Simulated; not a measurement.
# Quasiparticle gap of GaN (honeycomb bilayer), part 2 of 2

Aim: the quasiparticle gap of GaN (honeycomb bilayer), starting from PBE.

PBE, then G0W0 on it, plane waves, PAW. Known limits of the many-body steps: not at the basis limit; coarse mesh for a sheet; no spin-orbit coupling.

So far. Step 2 (Bands along the symmetry lines): The gap is indirect, with the least direct gap 0.43 eV higher. Step 3 (G0W0 on the 6×6×1 mesh): The gap on the mesh goes from 1.70 eV to 3.20 eV, a correction of +1.50 eV. Between the two edge states, bare exchange in place of the xc potential would open the gap by 7.65 eV, and correlation takes back 6.15 eV.

### 3. G0W0 on the 6×6×1 mesh (continued)

Level of this step: G0W0 on PBE, plane waves, PAW; PAW set soft_1.

Limits: finite bands, cutoff and mesh; coarse mesh for a sheet; no spin-orbit coupling. v1 is the top filled band, c1 the lowest empty one. Levels before and after the correction, in eV, zero at the valence-band top of each column:

```tsv
	conduction bottom	valence top
Kohn-Sham	1.70	0.00
G0W0	3.20	0.00
```

```tsv
	level	occupation	energy (eV)
Kohn-Sham	Γ v2-v1	2	-0.425
Kohn-Sham	Γ c1	0	1.696
Kohn-Sham	Γ c2	0	2.639
Kohn-Sham	(0.333 0.333 0) v2	2	-0.304
Kohn-Sham	(0.333 0.333 0) v1	2	0.000
Kohn-Sham	(0.333 0.333 0) c1	0	4.134
Kohn-Sham	(0.333 0.333 0) c2	0	5.630
G0W0	Γ v2-v1	2	-0.484
G0W0	Γ c1	0	3.196
G0W0	Γ c2	0	4.373
G0W0	(0.333 0.333 0) v2	2	-0.383
G0W0	(0.333 0.333 0) v1	2	0.000
G0W0	(0.333 0.333 0) c1	0	5.467
G0W0	(0.333 0.333 0) c2	0	7.145
```

The parts of the quasiparticle energy at the two band edges (eV; QP = start + Σx + Σc − Vxc):

```tsv
run	edge	start	Σx	Σc	Vxc	Z	QP
G0W0	valence top	-5.17	-21.31	3.21	-17.41	0.73	-5.87
G0W0	conduction bottom	-3.48	-9.13	-2.94	-12.88	0.79	-2.67
```

### 4. What spin-orbit coupling does to the gap

The many-body steps leave out spin-orbit coupling, so its effect is taken from a two-component run, with twice the bands.

This step: DFT, PBE with spin-orbit coupling, plane waves, PAW; PAW set soft_1.

Contents of input.yaml:

```yaml
crystal:
  lattice:
    - [3.2040127423, 0.0, 0.0]
    - [-1.6020063712, 2.7747564289, 0.0]
    - [0.0, 0.0, 31.1]
  atoms:
    - { symbol: Ga, position: [0.3333333333, 0.6666666667, 0.4367666773] }
    - { symbol: "N", position: [0.6666666667, 0.3333333333, 0.4364445185] }
    - { symbol: Ga, position: [0.3333333333, 0.6666666667, 0.5632333227] }
    - { symbol: "N", position: [0.6666666667, 0.3333333333, 0.5635554815] }
  periodic: [true, true, false]
kpoints:
  mp_grid: { grid: [9, 9, 1] }
  band_path:
    path: [[0.0, 0.0, 0.0], [0.5, 0.0, 0.0], [0.3333333333, 0.3333333333, 0.0]]
    npoints: 1
hamiltonian:
  xc: pbe
  pseudopotentials: { kind: paw_fr, paw: { folder: soft_1 } }
scf:
  occupations: { method: fixed }
  n_extra_bands: 10
magnetization:
  noncollinear: true
  spin_orbit: true
output:
  eigenvalues: true
  write_density: true
  write_potential: true
  elf: true
  volumetric_format: npy
```

The run is started by

```console
$ dft run input.yaml --threads 4 --pin off --max-ram 17510MiB --backend cpu --events-out ev --progress --plain --runs-dir out
```

Numbers of over 12 decimals in the logs are rounded to 6 here.

Output:

```text
[...]
non-collinear run that drives no moment, with spin-orbit: no starting moment large enough to seed its density (crystal.atoms[].spin), no starting occupations that ask for one, no magnetisation constraint and no magnetic field, so the semilocal B_xc is pinned to zero
Crystal: 4 atoms, lattice volume = 276.490 Å³
Basis set: ecut = 420 eV, 5455 PW (Γ)
Bands: 46, of which v1, the nominal top of the filled ones, is band 36 counted from 1 (35 counted from 0)
Symmetry: 12 space group operations + 12 with time reversal
[...]
k-points: 12 of 81 (time reversal used)
Projection manifold: j_resolved (fully-relativistic pseudo-atomic orbitals)
[...]
SCF iter   1: F=—  HF=-8340.034279 eV  |F-HF|=—  |Δ(HF+E_count)|=         —  Δρ=7.50e-2  dr2=1.99e1  dr2_m=0.00e0 (ungated)  ethr=3.10e-3  |M|=0.00e0 ∫|m|=0.00e0 μB  |m|>n=0.0e0 m-floor=0.0e0 τ_xc=0.0e0  β_m=0.30  ⟨swp⟩=6.4  Hψ=2804  notcnv=0  defer=60
[...]
spin=Noncollinear: Resta preconditioning applied to the charge; magnetization (m_x, m_y, m_z) channels mix plain (no charge-response kernel on spin).
SCF iter   2: F=—  HF=-8334.856636 eV  |F-HF|=—  |Δ(HF+E_count)|=    5.18e0  Δρ=2.33e-2  dr2=1.53e0  dr2_m=0.00e0 (ungated)  ethr=3.10e-3  |M|=0.00e0 ∫|m|=0.00e0 μB  |m|>n=0.0e0 m-floor=0.0e0 τ_xc=0.0e0  β_m=0.34  ⟨swp⟩=4.2  Hψ=1384  notcnv=0  defer=67
[...]
SCF iter   9: F=-8334.558929 eV  HF=-8334.558929 eV  |F-HF|=6.20e-9  |Δ(HF+E_count)|=   2.86e-7  Δρ=2.21e-6  dr2=1.75e-8  dr2_m=0.00e0 (ungated)  ethr=2.78e-10  |M|=0.00e0 ∫|m|=0.00e0 μB  |m|>n=0.0e0 m-floor=0.0e0 τ_xc=0.0e0  ⟨swp⟩=32.7  Hψ=4239  notcnv=0
SCF 1 converged in 9 iterations: F = -8334.558929 eV  dr2 = 1.75e-8
[...]
SCF converged after 9 iterations
Magnetization: |M| = 0.0000 μB,  M = (+0.0000, +0.0000, +0.0000) μB
Absolute magnetization: 0.0000 μB (∫|m|)
  site 0: m = (+0.0000, +0.0000, +0.0000) μB, |m| = 0.0000 μB  (R = 0.76 Å)
  site 1: m = (+0.0000, +0.0000, +0.0000) μB, |m| = 0.0000 μB  (R = 0.76 Å)
  site 2: m = (+0.0000, +0.0000, +0.0000) μB, |m| = 0.0000 μB  (R = 0.76 Å)
  site 3: m = (+0.0000, +0.0000, +0.0000) μB, |m| = 0.0000 μB  (R = 0.76 Å)
Free energy (F): -8334.558929 eV
[...]
Internal energy: -8334.558929 eV  (E = F + TS)
E sigma→0 (E₀):  -8334.558929 eV
Fermi energy:    -5.174895 eV
[...]
--- Band table (eV; the first three rows and the last of 12) ---
  k-point 0: bands = [... 32 lower, -5.6109, -5.6109, -5.5992, -5.5992, -3.4805, -3.4805, -2.5373, -2.5373, ... 6 higher]
  k-point 1: bands = [... 32 lower, -5.8706, -5.8706, -5.8505, -5.8505, -2.7355, -2.7355, -1.8433, -1.8433, ... 6 higher]
  k-point 2: bands = [... 32 lower, -6.4444, -6.4444, -6.4198, -6.4198, -1.7050, -1.7050, -0.8650 (-0.8650°), -0.8650 (-0.8650°), ... 6 higher]
  k-point 11: bands = [... 32 lower, -5.4854, -5.4781, -5.1819, -5.1749, -1.0432, -1.0419, 0.4521, 0.4539, ... 6 higher]
  ° read free of the cell's end (the report's vacuum.weakly_bound_levels)
```

It took 34 s on 4 threads of Arm Neoverse N1, shared host; peak memory 1.4 GiB; 2.1 min of CPU time.

Numbers from this step:

```
gap                             : 1.694 eV
valence top at                  : K
conduction bottom at            : Γ
least direct gap                : 2.119 eV
cell height                     : 31.1 Å
thickness between outer atoms   : 3.953 Å
ionisation potential (top face) : 5.175 eV
electron affinity (top face)    : 3.480 eV
```

The gap is that of PBE.

With spin-orbit coupling the PBE gap goes from 1.697 eV to 1.694 eV, a change of −0.003 eV, read at the same corners and edge points and on the mesh. Added to the G0W0 gap, 3.196 eV, it gives 3.193 eV.

### 5. Outcome

```yaml
pbe_gap: 1.70 eV, indirect
g0w0_gap_on_the_mesh: 3.20 eV, from k = (0.333, 0.333, 0.000) to k = Γ
with_the_spin_orbit_change: 3.19 eV
gw_settings: 6×6×1 mesh, 407 empty bands, screening to 75 eV, PAW set soft_1 files
known_limits: not at the basis limit; coarse mesh for a sheet
```

**Reading.** The correction moves the gap on the mesh from 1.70 eV to 3.20 eV (+1.50 eV): the valence edge shifts by −0.69 eV and the conduction edge by +0.81 eV on the run's own scale; in a sheet such absolute shifts are far from their band limit. Z is 0.73 and 0.79 at the edges, as usual for well-defined quasiparticles. The GW step took 4.9 min, about 35 times the 8.3 s of the PBE step. The run is at finite bands, cutoff and mesh; with a second rung (182 bands and 41 eV gave 3.05 eV, 425 bands and 75 eV 3.20 eV), a line in one over the bands estimates the limit at 3.31 eV on this mesh. The mesh in the plane is coarse for a sheet; gap and any exciton binding can still move on denser ones.

[Paths, hosts, dates, memory and timing lines, banners, echoed tables and standing remarks are left out of the program output.]

[Logs are printed without paths, hosts, clocks, repeated set-up lines and the standing remarks that a program may print on its own settings, such as how far it seeks lower states.]

[Runs of the session that timed out or met a known fault of the program may be left out.]

[Cells called generated may have been cut or substituted from an entry of the Crystallography Open Database or the Materials Project.]

[Hosts, paths, dates, database ids (printed as entryN), source tags and the programs' standing remarks are cut or masked in the printed files.]
